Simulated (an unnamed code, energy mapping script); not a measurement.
# RbCrBr3 in a distorted perovskite structure: J from the energies of magnetic orders (octahedra turned by 18°)

Wanted: the magnetic order of RbCrBr3 in a distorted perovskite structure, its couplings and an estimate of its ordering temperature, by PBEsol+U (3.32 eV).

Calculated with the unnamed code; PBEsol with U = 3.32 eV on Cr d, ortho-atomic projectors; plane waves, U on orthogonalised atomic orbitals unless named otherwise, collinear spin, no spin–orbit coupling.

## 1. The starting structure

The structure is tetragonal, space group P4/mbm (No. 127). The conventional cell has a = 7.061 Å, b = 7.061 Å, c = 5.250 Å, α = 90.00°, β = 90.00°, γ = 90.00°. Rb has 8 Br at 3.12 to 3.53 Å nearest. Cr has 6 Br at 2.62 Å nearest. Br has 2 Cr at 2.62 Å and 4 Rb at 3.53 Å nearest. Nearest to Br lie 2 Cr at 2.62 Å and 2 Rb at 3.12 Å. perovskite prototype, lattice guessed from radii. Farther neighbours and most contacts between anions are not listed.

This cell was built for the study (perovskite prototype, lattice guessed from radii), not taken from an experiment; the compound need not form in this structure.

The parent cell was relaxed beforehand in the unnamed code under PBEsol with U = 3.15 eV on Cr d, ortho-atomic projectors, from parallel moments.

This cell differs from the relaxed one by: octahedra turned by 18°. The bonds from the magnetic cation to the anions keep their length, so the cell shrinks in the plane.

A Hubbard U penalises fractional filling of the shell. It raises the cost of virtual hops to the neighbours, so couplings that rest on such hops usually weaken.

## 2. Seed run in the crystal's own cell

A corrected shell can settle in several orbital fillings. One parallel run, with an occupation width a fifth wider than the orders use, therefore is to supply the occupation matrices. All orders start from them.

File input.yaml:

```yaml
crystal:
  lattice:
    - [4.9926566537, 4.9926566537, 0.0]
    - [-4.9926566537, 4.9926566537, 0.0]
    - [0.0, 0.0, 5.24958987]
  atoms:
    - { symbol: Rb, position: [0.0, 0.5, 0.5] }
    - { symbol: Rb, position: [0.5, 0.0, 0.5] }
    - { symbol: Cr, position: [0.0, 0.0, 0.0], spin: 3.0 }
    - { symbol: Cr, position: [0.5, 0.5, 0.0], spin: 3.0 }
    - { symbol: Br, position: [0.0, 0.0, 0.5] }
    - { symbol: Br, position: [0.5, 0.5, 0.5] }
    - { symbol: Br, position: [0.331229924, 0.168770076, 0.0] }
    - { symbol: Br, position: [0.668770076, 0.831229924, 0.0] }
    - { symbol: Br, position: [0.168770076, 0.668770076, 0.0] }
    - { symbol: Br, position: [0.831229924, 0.331229924, 0.0] }
magnetization:
  spin_polarized: true
kpoints:
  mp_grid: { grid: [5, 5, 7] }
hamiltonian:
  xc: pbesol
  hubbard:
    sites: [{ species: Cr, l: d, u_eff: 3.32 }]
    projectors: ortho-atomic
scf:
  occupations: { method: fermi_dirac, width: 0.06 }
output:
  eigenvalues: true
```

On the command line:

```sh
> dft run input.yaml --threads 4 --pin off --max-ram 8192MiB --backend cpu --events-out ev --progress --plain --runs-dir out
```

Numbers of over 12 decimals in the logs are rounded to 6 here.

The program printed:

```text
Engine: dft, aarch64-unknown-linux-gnu
Pseudopotentials: kind: paw
Pseudopotential: Rb, paw, valence charge 9, recommended cutoff 420 eV (normal), Rb.paw
Pseudopotential: Cr, paw, valence charge 14, recommended cutoff 420 eV (normal), Cr.paw
Pseudopotential: Br, paw, valence charge 7, recommended cutoff 420 eV (normal), Br.paw
Functional definition: PBEsol
  exchange = pbesol_x
  correlation = pbesol_c
Crystal: 10 atoms, lattice volume = 261.709 Å³
Basis set: ecut = 420 eV, 5149 PW (Γ)
Bands: 57, of which v1, the nominal top of the filled ones, is band 44 counted from 1 (43 counted from 0)
Symmetry: 16 space group operations
Space group: P4/mbm (ITA 127), of the structure as read, at distance tolerance 6.4e-5 Å
Magnetic group: BNS 127.387 (UNI 1047), of the structure as read, at distance tolerance 6.4e-5 Å
k-points: 24 of 175
Non-local potential: Rb, projectors of the file, l = 0: 3, l = 1: 2, l = 2: 2
Non-local potential: Cr, projectors of the file, l = 0: 3, l = 1: 2, l = 2: 3, l = 3: 1
Non-local potential: Br, projectors of the file, l = 0: 2, l = 1: 2, l = 2: 2
PAW form: soft (Blöchl's): semilocal exchange-correlation on the pseudo side does not see the compensation charge
PAW frozen core: Rb, regenerated for the run's functional, and the local potential with it (the file was generated under x = pbe(κ = 0.804, μ = 0.219515), c = pbe(β = 0.066725))
PAW frozen core: Cr, regenerated for the run's functional, and the local potential with it (the file was generated under x = pbe(κ = 0.804, μ = 0.219515), c = pbe(β = 0.066725))
PAW frozen core: Br, regenerated for the run's functional, and the local potential with it (the file was generated under x = pbe(κ = 0.804, μ = 0.219515), c = pbe(β = 0.066725))
PAW one-centre angular grid: Rb, 110 points (default); XC on 64 Gauss nodes
PAW one-centre angular grid: Cr, 590 points (default); XC on 64 Gauss nodes
PAW one-centre angular grid: Br, 110 points (default); XC on 64 Gauss nodes
Initial density: superposition of atomic densities (chi_scale 0.1, normalization cell, long waves kept (reshape's long-wave potential 0.00 eV rms))
Starting moments: Σ|m| = 6 μB on 2 of 10 sites
Initial wavefunctions: pseudopotential atomic-orbital guess
Functional: x = pbesol(κ = 0.804, μ = 0.123457), c = pbesol(β = 0.046)
SCF iter   1: F=—  HF=-29558.938951 eV  |F-HF|=—  |Δ(HF+E_count)|=         —  Δρ=4.31e-2 (↑4.31e-2 ↓2.07e-2)  dr2=6.96e0  dr2_m=1.65e0  M=8.000 μB ∫|m|=8.736 μB  β_m=1.00  ethr=3.10e-3  ⟨swp⟩=9.6  Hψ=12737  notcnv=0  defer=17
preconditioner: auto → Kerker (q_TF=auto, 2.275 Å⁻¹)  [metal: Δε(μ)=0.037 eV  Ē_g=10.228 eV  σ=0.060 eV  W_gap=0.15  n_scr=46 (ndim 8)  ℏωp=18.9 eV  f_vac=0.000  D(μ)=1.92/eV (n_scr^D=4)]
[...]
Symmetry: 8 space group operations
k-points: 28 of 175
[...]
Starting moments: Σ|m| = 6 μB on 2 of 10 sites; this step starts from the density that it was given
[...]
spin=Collinear: Kerker preconditioning applied to the charge; magnetization (m = ρ↑ − ρ↓) channel mixes plain (no charge-response kernel on spin).
[...]
an SCF along what the orbitals of the run's state read of its open shells (or to have them read: on a GPU, or by another smearing), with 8 of the crystal's symmetry operations given up (28 k-points in place of 24), reached no lower state that the run goes on to. This is no proof of a minimum
k-points: 36 of 175
[...]
spin=Collinear: Kerker preconditioning applied to the charge; magnetization (m = ρ↑ − ρ↓) channel mixes plain (no charge-response kernel on spin).
[...]
an SCF along what the orbitals of the run's state read of its open shells (or to have them read: on a GPU, or by another smearing), with 8 of the crystal's symmetry operations given up (36 k-points in place of 24), reached no lower state that the run goes on to. This is no proof of a minimum
SCF converged after 16 iterations
Magnetization: 8.0000 μB (48.0000 up, 40.0000 down)
Absolute magnetization: 8.9152 μB (∫|ρ↑−ρ↓|, with the PAW one-centre terms)
Spin contamination: 0.2716 ħ² per cell (⟨S²⟩ above its minimum at these occupations)
Per-site moments (μB) at R_I (Å): [(0.00238386, 1.286677), (0.00238386, 1.286677), (3.716859, 1.082728), (3.716859, 1.082728), (-0.045733, 1.082728), (-0.045733, 1.082728), (-0.065126, 1.082728), (-0.065126, 1.082728), (-0.065126, 1.082728), (-0.065126, 1.082728)]
Free energy (F): -29558.416324 eV
Harris-Foulkes:  -29558.416324 eV  (|F-HF|=6.58e-10)
Internal energy: -29558.397277 eV  (E = F + TS)
E sigma→0 (E₀):  -29558.406801 eV
Entropy (-TS):   -0.019046 eV (-1.905 meV/atom)
Fermi energy:    6.182341 eV
--- Per-component energies (eV) ---
  E_band       = -779.402256
  E_kinetic    = 1880.342065
  E_local      = -6757.044408  (includes V_loc(G=0)·N_el)
  E_nonlocal   = 950.469351
  E_hartree    = 2524.698848
  E_xc         = -2105.915795
  E_vxc        = -1251.938749  (∫ρ·V_xc dr)
  E_hubbard    = 2.428402  (on-site DFT+U / exact-exchange correction)
  E_vhub       = -10.938399  (the Hubbard potential's part of the band-sum identity)
  E_paw        = -20701.631675  (= ΣΔE_a)
  E_vpaw       = -639.688021  (= ΣTr[D̂ρ^β])
  E_aug_tail   = 0.000673  (compensation charges beyond the density's cutoff)
  E_ewald      = -5352.865701
  E_core_change = 1.120962  (= ΣΔE_core)
  E_smearing   = -0.019046  (= −TS)
  E_closure    = -0.000000  (closes the sum)
  Σ components = -29558.416324   (vs F -29558.416324, Δ=0.00e0)
--- Band table (eV; the first three rows and the last of 48) ---
  k-point 0 ↑: bands = [... 40 lower, 4.0586, 4.3180, 4.5305, 4.5305, 4.7029, 4.7029, 4.9379, 5.0812, ... 9 higher]
  k-point 1 ↑: bands = [... 40 lower, 4.1463, 4.1463, 4.5361, 4.5361, 4.7159, 4.7159, 5.2738, 5.4097, ... 9 higher]
  k-point 2 ↑: bands = [... 40 lower, 4.4439, 4.4439, 4.5625, 4.5625, 4.7392, 4.7392, 5.2900, 5.9392, ... 9 higher]
  k-point 23 ↓: bands = [... 40 lower, 9.6749, 9.7767, 10.3526, 10.3651, 10.3827, 10.4176, 10.5193, 10.5840, ... 9 higher]
Occupation matrices written to <dir>
```

Elapsed: 2.4 min, on 4 threads of Arm Neoverse V2, shared host; peak memory 2.6 GiB; 8.8 min of CPU time.

In the SCF lines HF is the Harris–Foulkes energy and dr2 the Hartree energy of the density residual, in eV; the loop may stop once dr2 is under the threshold and the program's other checks hold. Hψ counts applications of the Hamiltonian.

Numbers from this step:

| Quantity | Value |
| --- | --- |
| final state | ferromagnetic |
| electrons in the corrected shells | 4.758, 4.758 e |
| largest moment | 3.717 μB |

## 3. Run 1 (parallel; cell A, 10 atoms)

The parallel order is the zero of energy for this cell and mesh.

This run holds the same structure in another cell (a 7.061 → 5.250 Å, c 5.250 → 7.061 Å).

File input.yaml:

```yaml
crystal:
  lattice:
    - [0.0, 0.0, 5.24958987]
    - [4.9926566537, 4.9926566537, 0.0]
    - [-4.9926566537, 4.9926566537, 0.0]
  atoms:
    - { symbol: Rb, position: [0.5, 0.0, 0.5] }
    - { symbol: Rb, position: [0.5, 0.5, 0.0] }
    - { symbol: Cr, position: [0.0, 0.0, 0.0], spin: 3.0 }
    - { symbol: Cr, position: [0.0, 0.5, 0.5], spin: 3.0 }
    - { symbol: Br, position: [0.5, 0.0, 0.0] }
    - { symbol: Br, position: [0.5, 0.5, 0.5] }
    - { symbol: Br, position: [0.0, 0.331229924, 0.168770076] }
    - { symbol: Br, position: [0.0, 0.668770076, 0.831229924] }
    - { symbol: Br, position: [0.0, 0.168770076, 0.668770076] }
    - { symbol: Br, position: [0.0, 0.831229924, 0.331229924] }
magnetization:
  spin_polarized: true
kpoints:
  mp_grid: { grid: [7, 5, 5] }
hamiltonian:
  xc: pbesol
  hubbard:
    sites:
      - { species: Cr, l: d, u_eff: 3.32 }
      - { site: 2, l: d, u_eff: 3.32, starting_ns: [{ spin: up, occupation_matrix: cr3_major }, { spin: down, occupation_matrix: cr3_minor }] }
      - { site: 3, l: d, u_eff: 3.32, starting_ns: [{ spin: up, occupation_matrix: cr4_major }, { spin: down, occupation_matrix: cr4_minor }] }
    projectors: ortho-atomic
    occupation_matrices:
      cr3_major:
        matrix:
          - [0.725, 0.0, 0.0, 0.0, 0.0]
          - [0.0, 0.995, 0.0, 0.0, 0.0]
          - [0.0, 0.0, 0.995, 0.0, 0.0]
          - [0.0, 0.0, 0.0, 0.818, 0.135]
          - [0.0, 0.0, 0.0, 0.135, 0.886]
      cr3_minor:
        matrix:
          - [0.112, 0.0, 0.0, 0.0, 0.0]
          - [0.0, 0.037, 0.0, 0.0, 0.0]
          - [0.0, 0.0, 0.037, 0.0, 0.0]
          - [0.0, 0.0, 0.0, 0.095, -0.036]
          - [0.0, 0.0, 0.0, -0.036, 0.058]
      cr4_major:
        matrix:
          - [0.725, 0.0, 0.0, 0.0, 0.0]
          - [0.0, 0.995, 0.0, 0.0, 0.0]
          - [0.0, 0.0, 0.995, 0.0, 0.0]
          - [0.0, 0.0, 0.0, 0.818, -0.135]
          - [0.0, 0.0, 0.0, -0.135, 0.886]
      cr4_minor:
        matrix:
          - [0.112, 0.0, 0.0, 0.0, 0.0]
          - [0.0, 0.037, 0.0, 0.0, 0.0]
          - [0.0, 0.0, 0.037, 0.0, 0.0]
          - [0.0, 0.0, 0.0, 0.095, 0.036]
          - [0.0, 0.0, 0.0, 0.036, 0.058]
scf:
  occupations: { method: fermi_dirac, width: 0.05 }
output:
  eigenvalues: true
```

The program printed:

```text
[...]
Crystal: 10 atoms, lattice volume = 261.709 Å³
Basis set: ecut = 420 eV, 5149 PW (Γ)
Bands: 57, of which v1, the nominal top of the filled ones, is band 44 counted from 1 (43 counted from 0)
[... 1 set-up line left out ...]
[...]
k-points: 24 of 175
[...]
Starting moments: Σ|m| = 6 μB on 2 of 10 sites
[...]
SCF iter   1: F=—  HF=-29559.488296 eV  |F-HF|=—  |Δ(HF+E_count)|=         —  Δρ=4.13e-2 (↑4.13e-2 ↓2.15e-2)  dr2=6.19e0  dr2_m=1.64e0  M=8.000 μB ∫|m|=8.738 μB  β_m=1.00  ethr=3.10e-3  ⟨swp⟩=9.6  Hψ=12784  notcnv=0  defer=13
[...]
SCF iter  15: F=-29558.413466 eV  HF=-29558.413466 eV  |F-HF|=8.13e-9  |Δ(HF+E_count)|=   1.87e-8  Δρ=1.53e-6 (↑1.53e-6 ↓1.40e-6)  dr2=4.34e-8  dr2_m=7.33e-11  M=8.000 μB ∫|m|=8.927 μB  ethr=1.14e-10  ⟨swp⟩=11.2  Hψ=12076  notcnv=0
SCF 1 converged in 15 iterations: F = -29558.413466 eV  dr2 = 4.34e-8
[...]
SCF converged after 15 iterations
Magnetization: 8.0000 μB (48.0000 up, 40.0000 down)
Absolute magnetization: 8.9156 μB (∫|ρ↑−ρ↓|, with the PAW one-centre terms)
[...]
Per-site moments (μB) at R_I (Å): [(0.00238669, 1.286677), (0.00238669, 1.286677), (3.716924, 1.082728), (3.716924, 1.082728), (-0.045883, 1.082728), (-0.045883, 1.082728), (-0.065096, 1.082728), (-0.065096, 1.082728), (-0.065096, 1.082728), (-0.065096, 1.082728)]
Free energy (F): -29558.413466 eV
[...]
Internal energy: -29558.400719 eV  (E = F + TS)
E sigma→0 (E₀):  -29558.407093 eV
Entropy (-TS):   -0.012747 eV (-1.275 meV/atom)
Fermi energy:    6.184510 eV
[...]
--- Specified on-site occupations, and those of the state reported ---
  electrons in the specified blocks: 9.5160 specified, 9.5154 found
  site 3 (l=d) ↑: largest change of an orbital's occupation 0.0012; electrons 4.4190 specified, 4.4190 found; spectral distance 0.0014
[...]
site 2 (l=d) ↓: largest change of an orbital's occupation 0.0005; electrons 0.3390 specified, 0.3387 found; spectral distance 0.0007
[...]
--- Band table (eV; the first three rows and the last of 48) ---
  k-point 0 ↑: bands = [... 40 lower, 4.0598, 4.3179, 4.5304, 4.5304, 4.7032, 4.7032, 4.9401, 5.0832, ... 9 higher]
  k-point 1 ↑: bands = [... 40 lower, 4.0332, 4.3259, 4.4753, 4.5198, 4.5288, 4.7569, 5.0295, 5.0760, ... 9 higher]
  k-point 2 ↑: bands = [... 40 lower, 4.2014, 4.3058, 4.5101, 4.5206, 4.5896, 4.7512, 5.0614, 5.0637, ... 9 higher]
  k-point 23 ↓: bands = [... 40 lower, 9.6751, 9.7769, 10.3523, 10.3649, 10.3844, 10.4193, 10.5191, 10.5838, ... 9 higher]
Occupation matrices written to <dir>
```

The job ended after 15 s (4 threads; peak memory 1.1 GiB).

Spin moment in the sphere by atom:

| atom | spin moment in the sphere (μB) |
| --- | --- |
| Rb1 | 0.00 |
| Rb2 | 0.00 |
| Cr3 | 3.72 |
| Cr4 | 3.72 |
| Br5 | -0.05 |
| Br6 | -0.05 |
| Br7 | -0.07 |
| Br8 | -0.07 |
| Br9 | -0.07 |
| Br10 | -0.07 |

The run ends ferromagnetic.

## 4. Order 2: compensated +−, cell A of 10 atoms

This order reverses 4 of the 4 neighbours at 4.99 Å, counted for an average magnetic atom.

input.yaml, as its differences from that of step 3:

```diff
@@ -9,3 +9,3 @@
     - { symbol: Cr, position: [0.0, 0.0, 0.0], spin: 3.0 }
-    - { symbol: Cr, position: [0.0, 0.5, 0.5], spin: 3.0 }
+    - { symbol: Cr, position: [0.0, 0.5, 0.5], spin: -3.0 }
     - { symbol: Br, position: [0.5, 0.0, 0.0] }
@@ -26,3 +26,3 @@
       - { site: 2, l: d, u_eff: 3.32, starting_ns: [{ spin: up, occupation_matrix: cr3_major }, { spin: down, occupation_matrix: cr3_minor }] }
-      - { site: 3, l: d, u_eff: 3.32, starting_ns: [{ spin: up, occupation_matrix: cr4_major }, { spin: down, occupation_matrix: cr4_minor }] }
+      - { site: 3, l: d, u_eff: 3.32, starting_ns: [{ spin: up, occupation_matrix: cr4_minor }, { spin: down, occupation_matrix: cr4_major }] }
     projectors: ortho-atomic
```

The program printed:

```text
[...]
Crystal: 10 atoms, lattice volume = 261.709 Å³
Basis set: ecut = 420 eV, 5149 PW (Γ)
Bands: 57, of which v1, the nominal top of the filled ones, is band 44 counted from 1 (43 counted from 0)
[... 1 set-up line left out ...]
[...]
k-points: 28 of 175
[...]
Starting moments: Σ|m| = 6 μB on 2 of 10 sites
Starting magnetic order: altermagnet, g-wave, planar spin-momentum locking; spin-degenerate planes through Γ normal to [0 0 1], [0 1 -1], [0 1 0], [0 1 1] of the run's lattice
[...]
SCF iter   1: F=—  HF=-29559.111620 eV  |F-HF|=—  |Δ(HF+E_count)|=         —  Δρ=3.25e-2 (↑3.25e-2 ↓3.25e-2)  dr2=6.31e0  dr2_m=1.56e0  M=0.000 μB ∫|m|=8.557 μB  β_m=1.00  ethr=3.10e-3  ⟨swp⟩=7.5  Hψ=13895  notcnv=0  defer=134
[...]
SCF iter  25: F=-29558.066343 eV  HF=-29558.066343 eV  |F-HF|=1.66e-8  |Δ(HF+E_count)|=   1.74e-8  Δρ=2.32e-6 (↑2.32e-6 ↓7.24e-7)  dr2=1.83e-8  dr2_m=2.66e-9  M=-0.447 μB ∫|m|=8.544 μB  ethr=1.14e-10  ⟨swp⟩=12.4  Hψ=14499  notcnv=0
SCF 1 converged in 25 iterations: F = -29558.066343 eV  dr2 = 1.83e-8
[...]
SCF converged after 25 iterations
Magnetization: -0.4466 μB (43.7767 up, 44.2233 down)
Absolute magnetization: 8.5352 μB (∫|ρ↑−ρ↓|, with the PAW one-centre terms)
[...]
Per-site moments (μB) at R_I (Å): [(-0.000122848, 1.286677), (-0.000122848, 1.286677), (3.489653, 1.082728), (-3.785642, 1.082728), (-0.00708454, 1.082728), (0.041772, 1.082728), (-0.018513, 1.082728), (-0.018513, 1.082728), (-0.018513, 1.082728), (-0.018513, 1.082728)]
Free energy (F): -29558.066343 eV
[...]
Internal energy: -29558.040151 eV  (E = F + TS)
E sigma→0 (E₀):  -29558.053247 eV
Entropy (-TS):   -0.026192 eV (-2.619 meV/atom)
Fermi energy:    6.246955 eV
[...]
--- Specified on-site occupations, and those of the state reported ---
  electrons in the specified blocks: 9.5160 specified, 9.4491 found
[...]
--- Band table (eV; the first three rows and the last of 56) ---
  k-point 0 ↑: bands = [... 40 lower, 4.1726, 4.3272, 4.6846, 4.6846, 6.5053, 9.0501, 9.8906, 9.9824, ... 9 higher]
  k-point 1 ↑: bands = [... 40 lower, 4.1066, 4.3335, 4.4773, 4.6506, 6.5537, 9.3942, 9.8997, 9.9991, ... 9 higher]
  k-point 2 ↑: bands = [... 40 lower, 4.1695, 4.3640, 4.3743, 4.6106, 6.5942, 9.8742, 9.9901, 10.0259, ... 9 higher]
  k-point 27 ↓: bands = [... 40 lower, 4.7431, 4.7658, 4.8047, 6.2796, 6.9973, 9.0614, 9.4088, 9.8470, ... 9 higher]
Occupation matrices written to <dir>
```

It took 23 s on 4 threads; peak memory 1.2 GiB.

Spin moment in the sphere by atom:

| atom | spin moment in the sphere (μB) |
| --- | --- |
| Rb1 | 0.00 |
| Rb2 | 0.00 |
| Cr3 | 3.49 |
| Cr4 | -3.79 |
| Br5 | -0.01 |
| Br6 | 0.04 |
| Br7 | -0.02 |
| Br8 | -0.02 |
| Br9 | -0.02 |
| Br10 | -0.02 |

The run ends ferrimagnetic, 176.92 meV a magnetic atom above the parallel order of its cell, a difference that unlike orbital or electronic states can set, not exchange alone (energies taken at zero occupation width, not the printed F).

## 5. Mapping onto a Heisenberg model

Each energy difference is a sum of couplings weighted by the pairs that the order reverses. A few near shells are fitted to the differences by least squares. Energies are those extrapolated to zero occupation width, not the free energies F.

Energies from the parallel order of the same cell:

```csv
order,atoms,energy (meV a magnetic atom),moments (μB),moments kept as typed,opposed neighbours at 4.99 Å
parallel,10,0.00,3.72,yes,0
compensated +−,10,176.92,3.49 to 3.79,yes,4
```

Fitted to E = −Σ J e·e over ordered pairs of unit vectors (J > 0 favours parallel moments):

```csv
pair,distance (Å),neighbours,J (meV)
Cr–Cr,4.99,4,22.1
```

## 6. Outcome

```json
{
  "couplings": "not to be trusted"
}
```

What this shows: Between the runs the occupations of the corrected shell change by more than 0.2 electrons in one orbital, or the parallel runs differ in their moments. Whether a run was caught in another orbital state or the shell answers to the reversal itself, the energy differences hold more than the exchange of fixed moments, so a Heisenberg reading is in doubt. The cell was built from a prototype and relaxed before the change was imposed without further relaxation; a distortion that needs a larger cell, or another structure that the compound may prefer, is not captured.

[Logs and program files are shortened in this print: banners, set-up blocks, solver, clock and traceback lines can be left out without a mark of their own.]

[Logs are printed without paths, hosts, clocks, repeated set-up lines and the standing remarks that a program may print on its own settings, such as how far it seeks lower states.]

[Hosts, paths, dates, database ids (printed as entryN), source tags and the programs' standing remarks are cut or masked in the printed files.]

[Where a cell is said to come from a database of computed structures, the database is the Materials Project.]
